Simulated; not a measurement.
# Relaxing Ge(100) slab, H on both faces (72 atoms), part 3 of 3

How does Ge(100) slab, H on both faces (72 atoms) relax, and what do bonds, charges and levels look like afterwards?

Kohn-Sham DFT, PBE, PAW (set soft_2), plane waves.

The cell: 36 Ge and 36 H. The Brillouin zone is sampled at Γ only, in a cell whose shortest periodic width is 12 Å.

So far. Step 3 (Relaxation): The relaxation changed the energy by -40.9 meV/atom, and atoms moved by 0.59 Å r.m.s., 1.0 Å at most.

### Step 5. Single point at the relaxed geometry

One more single point at the end of the walk gives the fuller output and checks the residual forces.

Input file input.yaml:

```yaml
crystal:
  lattice:
    - [12.00243, 0.0, 0.0]
    - [0.0, 12.00243, 0.0]
    - [0.0, 0.0, 18.01019]
  atoms:
    - { symbol: Ge, position: [0.16647, 0.18006, 0.39196] }
    - { symbol: Ge, position: [0.99212, 0.2182, 0.45948] }
    - { symbol: Ge, position: [0.99087, 0.3844, 0.54027] }
    - { symbol: Ge, position: [0.16813, 0.01304, 0.60763] }
    [... 62 atom lines left out ...]
    - { symbol: H, position: [0.78811, 0.41493, 0.67418] }
    - { symbol: H, position: [0.8765, 0.2303, 0.66192] }
    - { symbol: H, position: [0.88539, 0.72115, 0.34419] }
    - { symbol: H, position: [0.79615, 0.90326, 0.32114] }
    - { symbol: H, position: [0.88069, 0.56291, 0.66081] }
    - { symbol: H, position: [0.79049, 0.7462, 0.67463] }
kpoints:
  mp_grid: { grid: [1, 1, 1] }
hamiltonian:
  xc: pbe
scf:
  occupations: { method: fixed }
output:
  forces: true
  populations: intrinsic
  dos:
    method: { smearing: { sigma: 0.08 } }
    de: 0.1
    projected:
      site_lists:
        Ge: [Ge]
        H: [H]
        slab: [0, 1, 2, 3, 4, 5, 6, 7, 8, 9, 10, 11, 12, 13, 14, 15, 16, 17, 18, 19, 20, 21, 22, 23, 24, 25, 26, 27, 28, 29, 30, 31, 32, 33, 34, 35]
        hydrogen: [36, 37, 38, 39, 40, 41, 42, 43, 44, 45, 46, 47, 48, 49, 50, 51, 52, 53, 54, 55, 56, 57, 58, 59, 60, 61, 62, 63, 64, 65, 66, 67, 68, 69, 70, 71]
  eigenvalues: true
  write_density: true
  write_potential: true
  volumetric_format: npy
  elf: true
```

The run is started by

```bash
$ dft run input.yaml --threads 4 --pin off --max-ram 8192MiB --backend cpu --events-out ev --progress --plain --runs-dir out
```

Numbers of over 12 decimals in the logs are rounded to 6 here.

Log:

```text
[...]
Crystal: 72 atoms, lattice volume = 2594.518 Å³
Basis set: ecut = 420 eV, 50653 PW (Γ), exchange–correlation on 162×162×250 points (8 copies of the dense FFT grid, shifted against one another)
Bands: 342, of which v1, the nominal top of the filled ones, is band 270 counted from 1 (269 counted from 0)
Symmetry: 1 space group operations
[...]
k-points: 1
[...]
SCF iter   1: F=—  HF=-155177.118483 eV  |F-HF|=—  |Δ(HF+E_count)|=         —  Δρ=1.87e-3  dr2=2.65e-1  ethr=1.77e-3  ⟨swp⟩=5.0  Hψ=1067  notcnv=0  defer=69
[...]
SCF iter  10: F=-155177.063292 eV  HF=-155177.063292 eV  |F-HF|=4.07e-10  |Δ(HF+E_count)|=   1.87e-7  Δρ=5.68e-7  dr2=1.31e-8  ethr=1.85e-11  ⟨swp⟩=20.0  Hψ=2767  notcnv=0
SCF 1 converged in 10 iterations: F = -155177.063292 eV  dr2 = 1.31e-8
[...]
WARN: The output density's exchange-correlation potential varies sharply where the density is thin. Do not read a vacuum level from v_tot or v_xc, or from such a field of the output density. On a cell that repeats whose density bears no net charge and no dipole along the vacuum's axis use v_es (v_loc + v_h of the components); [...]
SCF converged after 10 iterations
Free energy (F): -155177.063292 eV
[...]
Internal energy: -155177.063292 eV  (E = F + TS)
E sigma→0 (E₀):  -155177.063292 eV
Fermi energy:    -0.808961 eV
[...]
--- Forces (eV/Å), atoms counted from 1 ---
  atom   1  Ge     0.00664345     0.01600167     0.00560497
  atom   2  Ge    -0.01868892    -0.00467503     0.00539183
  atom   3  Ge    -0.00170502     0.00570120    -0.01026131
  atom   4  Ge    -0.00875380    -0.02437490     0.03113820
  atom   5  Ge    -0.00838916     0.01028823    -0.00205804
  atom   6  Ge    -0.00484149    -0.00884652     0.00783240
  atom   7  Ge     0.00645624     0.01524042    -0.00050185
  atom   8  Ge     0.00346638     0.00491791    -0.01193493
  atom   9  Ge    -0.01537536    -0.02701483    -0.02685079
  atom  10  Ge     0.00349357    -0.00707755     0.00600904
  atom  11  Ge    -0.00177763    -0.00398562    -0.00287988
  atom  12  Ge    -0.00854996    -0.00322100    -0.00682180
  atom  13  Ge     0.00306171     0.00045025    -0.00793280
  atom  14  Ge    -0.00235191    -0.00566911    -0.01579722
[...]
atom  71  H      0.00272473    -0.00858523     0.00265251
  atom  72  H     -0.00527109     0.00711240     0.01209873
  max |Σ_I F_I| component: 2.29e-5 eV/Å
--- Band table (eV) ---
[...]
--- intrinsic populations: 72 sites ---
  site symbol       q [e]
     0     Ge     13.8621
     1     Ge     14.0141
     2     Ge     14.0156
[...]
71      H      1.0511
  spilling = 0.000000 (of n_electrons = 540.000000)
```

The job ended after 38 s (4 threads of Arm Neoverse V1, shared host; peak memory 2.6 GiB).

The program notes that the exchange-correlation potential is rough where the density is thin.

The run gave:

- free energy: -155177.0633 eV
- free energy per atom: -2155.2370 eV/atom
- SCF cycles: 10
- r.m.s. force component: 0.01249 eV/Å
- longest force: 0.04108 eV/Å
- Fermi energy: -0.809 eV
- gap (highest filled to lowest empty level): 1.738 eV
- potential in mid-vacuum, over the Fermi level: 5.062 eV
- potential 4.5 Å over the upper face: 5.061 eV
- potential 4.5 Å under the lower face: 5.062 eV

Intrinsic-atomic-orbital charges by element:

```
element  coordination  atoms  mean charge (e)  spread    least     most
     Ge           all     36           0.0564  0.0741  -0.0234    0.138
      H           all     36          -0.0564  0.0141  -0.0875  -0.0422
```

By region:

| region | atoms | mean length of the force (eV/Å) | net charge (e) |
| --- | --- | --- | --- |
| slab | 36 | 0.019 | 2.03 |
| hydrogen | 36 | 0.019 | -2.03 |

States in the cell by windows of 1 eV, zero at the Fermi level; the larger projections on atomic orbitals stand beside the total:

| from (eV) | to (eV) | total | slab | Ge p | Ge s | H s | hydrogen |
| --- | --- | --- | --- | --- | --- | --- | --- |
| -18 | -12 | 0.0 | 0.0 | 0.0 | 0.0 | 0.0 | 0.0 |
| -12 | -11 | 2.0 | 1.8 | 0.1 | 1.6 | 0.2 | 0.2 |
| -11 | -10 | 8.0 | 7.3 | 1.4 | 5.8 | 0.7 | 0.7 |
| -10 | -9 | 18.0 | 15.1 | 3.3 | 11.8 | 2.7 | 2.7 |
| -9 | -8 | 12.0 | 9.6 | 2.1 | 7.5 | 2.4 | 2.4 |
| -8 | -7 | 10.1 | 8.1 | 2.3 | 5.8 | 1.9 | 1.9 |
| -7 | -6 | 11.9 | 10.1 | 3.9 | 6.2 | 1.7 | 1.7 |
| -6 | -5 | 8.0 | 6.8 | 3.5 | 3.3 | 1.1 | 1.1 |
| -5 | -4 | 11.1 | 6.5 | 5.3 | 1.2 | 4.4 | 4.4 |
| -4 | -3 | 23.2 | 14.5 | 13.7 | 0.8 | 8.4 | 8.4 |
| -3 | -2 | 26.8 | 19.2 | 18.4 | 0.8 | 7.4 | 7.4 |
| -2 | -1 | 28.4 | 23.4 | 22.5 | 0.8 | 4.8 | 4.8 |
| -1 | 0 | 18.9 | 17.0 | 16.6 | 0.4 | 1.7 | 1.7 |
| 0 | 1 | 1.6 | 1.6 | 1.6 | 0.0 | 0.0 | 0.0 |
| 1 | 2 | 5.4 | 4.9 | 2.9 | 2.0 | 0.3 | 0.3 |
| 2 | 3 | 16.3 | 14.3 | 8.7 | 5.6 | 1.1 | 1.1 |
| 3 | 4 | 34.3 | 24.6 | 18.4 | 6.2 | 5.3 | 5.3 |
| 4 | 5 | 22.8 | 13.1 | 11.6 | 1.5 | 3.1 | 3.1 |

The curve was stored every 0.10 eV, coarse against its broadening of 0.08 eV, so these counts are rough.

With fixed occupations the program's Fermi level is the highest filled level; weight inside the gap is the broadening of levels at its edges.

Between -24 and -18 eV lie 360 more states.

The levels nearest the highest filled one (over half full), pooled over k-points and spins:

```
level less the highest filled one (eV)  occupation
                                -0.699           2
                                -0.545           2
                                -0.428           2
                                -0.342           2
                                -0.342           2
                                     0           2
                                  1.74           0
                                  1.74           0
                                  1.94           0
                                  2.02           0
                                  2.15           0
                                  2.15           0
```

Planar average of the electrostatic potential energy along the normal, with the Fermi level as zero, after a running mean with a triangular window 4 Å wide at its base:

| height (Å) | potential energy (eV) |
| --- | --- |
| 0.0 | 5.06 |
| 0.6 | 5.06 |
| 1.0 | 5.06 |
| 1.6 | 5.06 |
| 2.0 | 5.06 |
| 2.6 | 5.06 |
| 3.0 | 5.05 |
| 3.6 | 4.98 |
| 4.0 | 4.80 |
| 4.6 | 4.24 |
| 5.0 | 3.46 |
| 5.6 | 1.94 |
| 6.2 | 0.14 |
| 6.6 | -1.17 |
| 7.2 | -2.45 |
| 7.6 | -2.97 |
| 8.2 | -3.28 |
| 8.6 | -3.27 |
| 9.2 | -3.25 |
| 9.7 | -3.29 |
| 10.2 | -3.09 |
| 10.7 | -2.66 |
| 11.2 | -1.57 |
| 11.7 | -0.33 |
| 12.2 | 1.48 |
| 12.8 | 3.10 |
| 13.3 | 4.00 |
| 13.8 | 4.70 |
| 14.3 | 4.94 |
| 14.8 | 5.04 |
| 15.3 | 5.06 |
| 15.8 | 5.06 |
| 16.3 | 5.06 |
| 16.9 | 5.06 |
| 17.3 | 5.06 |
| 17.9 | 5.06 |

ELF in the cb plane at fractional x = 0.163, with atoms of Ge and H within 0.2 Å of it. It is the smooth field of the valence electrons, not physical close to the nuclei.

Ten even steps from '0' (0.00 × 1e-1) to '9' (9.99 × 1e-1), each cell a mean:
```
00000000014676421111000133223467653000000000
00000000268999973333200036777411100000000000
00000000379999962124410038999610000000000000
00000000258999840013310015886200000000000000
00000000013565432123200001111356652000000000
00000000000001368764100133335999997300000000
00000000000000499995000243114999998510000000
00000000000000158862000232002799997300000000
00000000013565311111000133223456642000000000
00000000158999973333200026787510000000000000
00000000379999972124410028999710000000000000
00000000258999940003310004786200000000000000
00000000014666532123200001111246642000000000
00000000000001267774100133335999997300000000
00000000000000399996000243114999998510000000
00000000000000047862000232002799997300000000
00000000013565311211000133113456642000000000
00000000158999973333200025787511000000000000
00000000379999972124410028999710000000000000
00000000258999940003310004787200000000000000
00000000014666532123200001111245542000000000
00000000000001267774100133334899997300000000
00000000000000399996000343114999998510000000
00000000000000048862000332002799997400000000
```
Columns run along c (18.0 Å), rows up along b (12.0 Å). Atoms in or near the plane, at fractional coordinates: Ge at (0.39, 0.18), Ge at (0.61, 0.01), Ge at (0.39, 0.51), Ge at (0.61, 0.35), Ge at (0.39, 0.85), Ge at (0.61, 0.68), H at (0.39, 0.05), H at (0.31, 0.22), H at (0.61, 0.88), H at (0.69, 0.05), H at (0.39, 0.38), H at (0.31, 0.56), H at (0.69, 0.39), H at (0.62, 0.22) and more.

Valence density in the cb plane at fractional x = 0.163, with atoms of Ge and H within 0.2 Å of it. It is the smooth field of the valence electrons, not physical close to the nuclei.

Ten steps, logarithmic in the rise over the least value, from '0' (0 e/Å³) to '9' (37 e/Å³), each cell a mean:
```
00000000000000000000000012552100000000000000
00000000000001111110000001221000000000000000
00000000000012324641000001231000000000000000
00000000000001227962000000110000000000000000
00000000000000014641000000000000000000000000
00000000000000012210000001111111000000000000
00000000000000012310000012663231000000000000
00000000000000001100000014994211000000000000
00000000000000000000000012552100000000000000
00000000000001111110000001221000000000000000
00000000000012324641000001231000000000000000
00000000000001227972000000110000000000000000
00000000000000014641000000000000000000000000
00000000000000012210000001111111000000000000
00000000000000002310000012563231000000000000
00000000000000001100000014994211000000000000
00000000000000000000000012562100000000000000
00000000000001111110000001221000000000000000
00000000000012324641000001231000000000000000
00000000000001227972000000110000000000000000
00000000000000014641000000000000000000000000
00000000000000012210000001111110000000000000
00000000000000002310000012653231000000000000
00000000000000001100000014994221000000000000
```
Columns run along c (18.0 Å), rows up along b (12.0 Å). Atoms in or near the plane, at fractional coordinates: Ge at (0.39, 0.18), Ge at (0.61, 0.01), Ge at (0.39, 0.51), Ge at (0.61, 0.35), Ge at (0.39, 0.85), Ge at (0.61, 0.68), H at (0.39, 0.05), H at (0.31, 0.22), H at (0.61, 0.88), H at (0.69, 0.05), H at (0.39, 0.38), H at (0.31, 0.56), H at (0.69, 0.39), H at (0.62, 0.22) and more.

Mean intrinsic-atomic-orbital charges: Ge +0.06, H -0.06 e. Charges this small depend on the projection, at times even in sign. By these charges the region 'slab' has given 2.0 e to 'hydrogen'; where the regions aren't neutral units, this includes their ionic charge. The largest share in the top eV of filled states is Ge p (89 % of the projected weight), and in the lowest eV of empty states Ge p (53 % of the projected weight). The potential stands 5.06 eV above the highest filled level over the upper face and 5.06 eV under the lower one, a reading of the ionisation potential at this level on the run's k-points.

Local excerpt of 10 atoms (numbers count through the whole input) about Ge1, whose charge lies farthest from its element's mean; x, y, z are measured from there.

```csv
atom,x,y,z,distance (Å),bonds,intrinsic-atomic-orbital charge (e)
Ge1,0.00,0.00,0.00,0.00,4,0.14
H38,0.01,0.50,-1.46,1.55,1,-0.04
H37,0.01,-1.55,-0.09,1.55,1,-0.09
H41,0.03,2.45,-0.09,2.45,1,-0.09
Ge2,-2.09,0.46,1.22,2.46,4,-0.01
Ge14,2.07,0.49,1.24,2.47,4,-0.02
Ge11,-2.07,-1.54,2.66,3.71,4,-0.01
Ge23,2.10,-1.51,2.67,3.72,4,-0.02
H45,0.03,-3.47,-1.47,3.77,1,-0.04
H62,-3.46,-1.48,-0.88,3.86,1,-0.05
```

The column of bonds counts only the pairs Ge-Ge within 2.88 Å, Ge-H within 1.94 Å; other neighbours, such as metal atoms beside each other in a compound, aren't counted, and periodic images can show an atom twice.

### Step 6. Results

```yaml
energy_change_in_the_relaxation: -40.89 meV/atom
r_m_s_displacement: 0.587 Å
largest_displacement: 1.042 Å
free_energy_per_atom: -2155.2370 eV/atom
r_m_s_force_component: 0.01249 eV/Å
spacing_of_highest_filled_and_lowest_empty_level: 1.738 eV
potential_in_mid_vacuum_over_the_fermi_level: 5.062 eV
wall_time_of_the_3_dft_runs: 7 min
```

Relaxation lowers the energy by 40.9 meV/atom and moves atoms by 0.59 Å r.m.s.; the r.m.s. force component goes from 0.35 to 0.012 eV/Å, and the gap from 1.69 to 1.74 eV. By the final cutoffs no bond was broken or made. From the first step to the last the energy fell by 2.944 eV, and the largest move was 1.04 Å (H39). The Ge-Ge bonds change most in mean length: from 2.451 Å (spread 0.028) to 2.470 Å (spread 0.007). Counting bonds as in the table, all Ge atoms have 4 and all H atoms have 1 bonded neighbour. Between filled and empty levels lie 1.74 eV at Γ alone; the mesh holds the band edges only if they fold onto it, so the gap at this level can be narrower or closed, and states at the surface or the caps may set it. The potential stands 5.06 eV above the highest filled level over the upper face and 5.06 eV under the lower one, a reading of the ionisation potential at this level on the run's k-points.

[Logs are printed without paths, hosts, clocks, repeated set-up lines and the standing remarks that a program may print on its own settings, such as how far it seeks lower states.]

[Hosts, paths, dates, database ids (printed as entryN), source tags and the programs' standing remarks are cut or masked in the printed files.]
